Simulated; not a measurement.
SnH2 (model cell, started as rutile): from the cell to its phonons. The structure is tetragonal, space group P4_2/mnm (No. 136). Conventional cell: a = 4.858 Å, b = 4.858 Å, c = 3.642 Å, α = 90.00°, β = 90.00°, γ = 90.00°. Nearest to Sn lie 6 H at 2.14 to 2.24 Å. Nearest to H lie 3 Sn at 2.14 to 2.24 Å. Farther neighbours are not listed. The calculation used DFT PBE, scalar-relativistic, plane waves, PAW, with cutoff 420 eV, 8×8×12 k-mesh, 2×2×4 q-mesh, Methfessel-Paxton occupations, smearing width 0.2 eV in one of its runs. The space group after relaxation (within 0.01 Å) is P4_2/mnm and the volume per atom is 14.3 Å³. The electronic character is no gap on this mesh. The highest optical mode at the zone centre (no LO-TO term) is 977 cm⁻¹ and the lowest optical zone-centre mode is -557 cm⁻¹. The lowest mode on the q mesh (acoustic modes at Γ apart) is -805 cm⁻¹. The highest frequency on the path or at a solved wavevector is 977 cm⁻¹ and for “imaginary modes on the 2×2×4 q mesh” the answer is yes. It took 5 runs, 10 min in all on 8 threads of Arm Neoverse N1, shared host (the runs of this entry). Modes are clearly imaginary (beyond 10i cm⁻¹) at 9 of the 9 irreducible wavevectors, most at q = (0, 0, -0.5) (804.8i cm⁻¹), so this structure is not a minimum of the energy. The optical modes at Γ span -557 to 977 cm⁻¹ (negative means imaginary). The structure was built from a prototype and need not be the compound's stable phase. The program's warnings: phonon interpolation lacks quadrupole term and vibrations at or below zero. With no gap, or one that is small against the smearing, the frequencies hang on the k mesh and the smearing, most of all near Kohn anomalies. Spin-orbit coupling is left out, which can matter for the heavy elements here. The starting cell was built on a prototype and not taken from a measurement, so the phase need not exist. These are harmonic frequencies at zero temperature: anharmonic shifts, linewidths and thermal expansion are left out.

```xyz
6
Lattice="4.8576 0.0000 0.0000 0.0000 4.8576 0.0000 0.0000 0.0000 3.6420" Properties=species:S:1:pos:R:3 pbc="T T T"
Sn    0.0000    0.0000    0.0000
Sn    2.4288    2.4288    1.8210
H     1.5111    1.5111    0.0000
H     3.3465    3.3465    0.0000
H     3.9399    0.9177    1.8210
H     0.9177    3.9399    1.8210
```

[Logs are printed without paths, hosts, clocks, repeated set-up lines and the standing remarks that a program may print on its own settings, such as how far it seeks lower states.]

[Hosts, paths, dates, database ids (printed as entryN), source tags and the programs' standing remarks are cut or masked in the printed files.]
